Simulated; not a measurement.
Records of electronic-structure calculations.

```cif
data_lati2ga2
_symmetry_space_group_name_H-M 'P-3m1'
_symmetry_Int_Tables_number 164
_cell_length_a 4.8298
_cell_length_b 4.8298
_cell_length_c 5.4084
_cell_angle_alpha 90.000
_cell_angle_beta 90.000
_cell_angle_gamma 120.000
_cell_volume 109.26
loop_
_atom_site_label
_atom_site_type_symbol
_atom_site_symmetry_multiplicity
_atom_site_Wyckoff_symbol
_atom_site_fract_x
_atom_site_fract_y
_atom_site_fract_z
_atom_site_occupancy
La1 La 1 a 0.00000 0.00000 0.00000 1
Ga1 Ga 2 d 0.66667 0.33333 0.19552 1
Ti1 Ti 2 d 0.66667 0.33333 0.65251 1
_calc_subject 'LaTi2Ga2, from a guessed structure to a relaxed one'
_calc_method 'DFT, r2SCAN, plane-wave PAW, files of the set soft_1, scalar-relativistic, no spin, cell and ions relaxed at zero pressure; PAW set soft_1 (and 1 further level or step)'
_calc_program 'unnamed code'
_calc_settings_of_one_run 'cutoff 500 eV, 7×7×4 k-mesh, Fermi-Dirac occupations, smearing width 0.05 eV, PAW set soft 1'
_calc_cost '2 runs, 83 s in all on 4 threads of Arm Neoverse V2, shared host (the runs of this entry)'
_calc_notes 'Bands cross the Fermi level, so it is a metal or semimetal at this level. The electron count is odd, which forces that without spin polarisation or a larger cell. Spin-orbit coupling is left out, which can matter for elements this heavy. The runs have no spin, and magnetism wasn’t tested.'
_calc_space_group_relaxed 'P-3m1'
_calc_conventional_cell 'a = 4.830, b = 4.830, c = 5.408 Å; α = 90.0°, β = 90.0°, γ = 120.0°'
_calc_volume_per_atom '21.85 Å³ (guess 22.50)'
```

[Logs are printed without paths, hosts, clocks, repeated set-up lines and the standing remarks that a program may print on its own settings, such as how far it seeks lower states.]

[Hosts, paths, dates, database ids (printed as entryN), source tags and the programs' standing remarks are cut or masked in the printed files.]
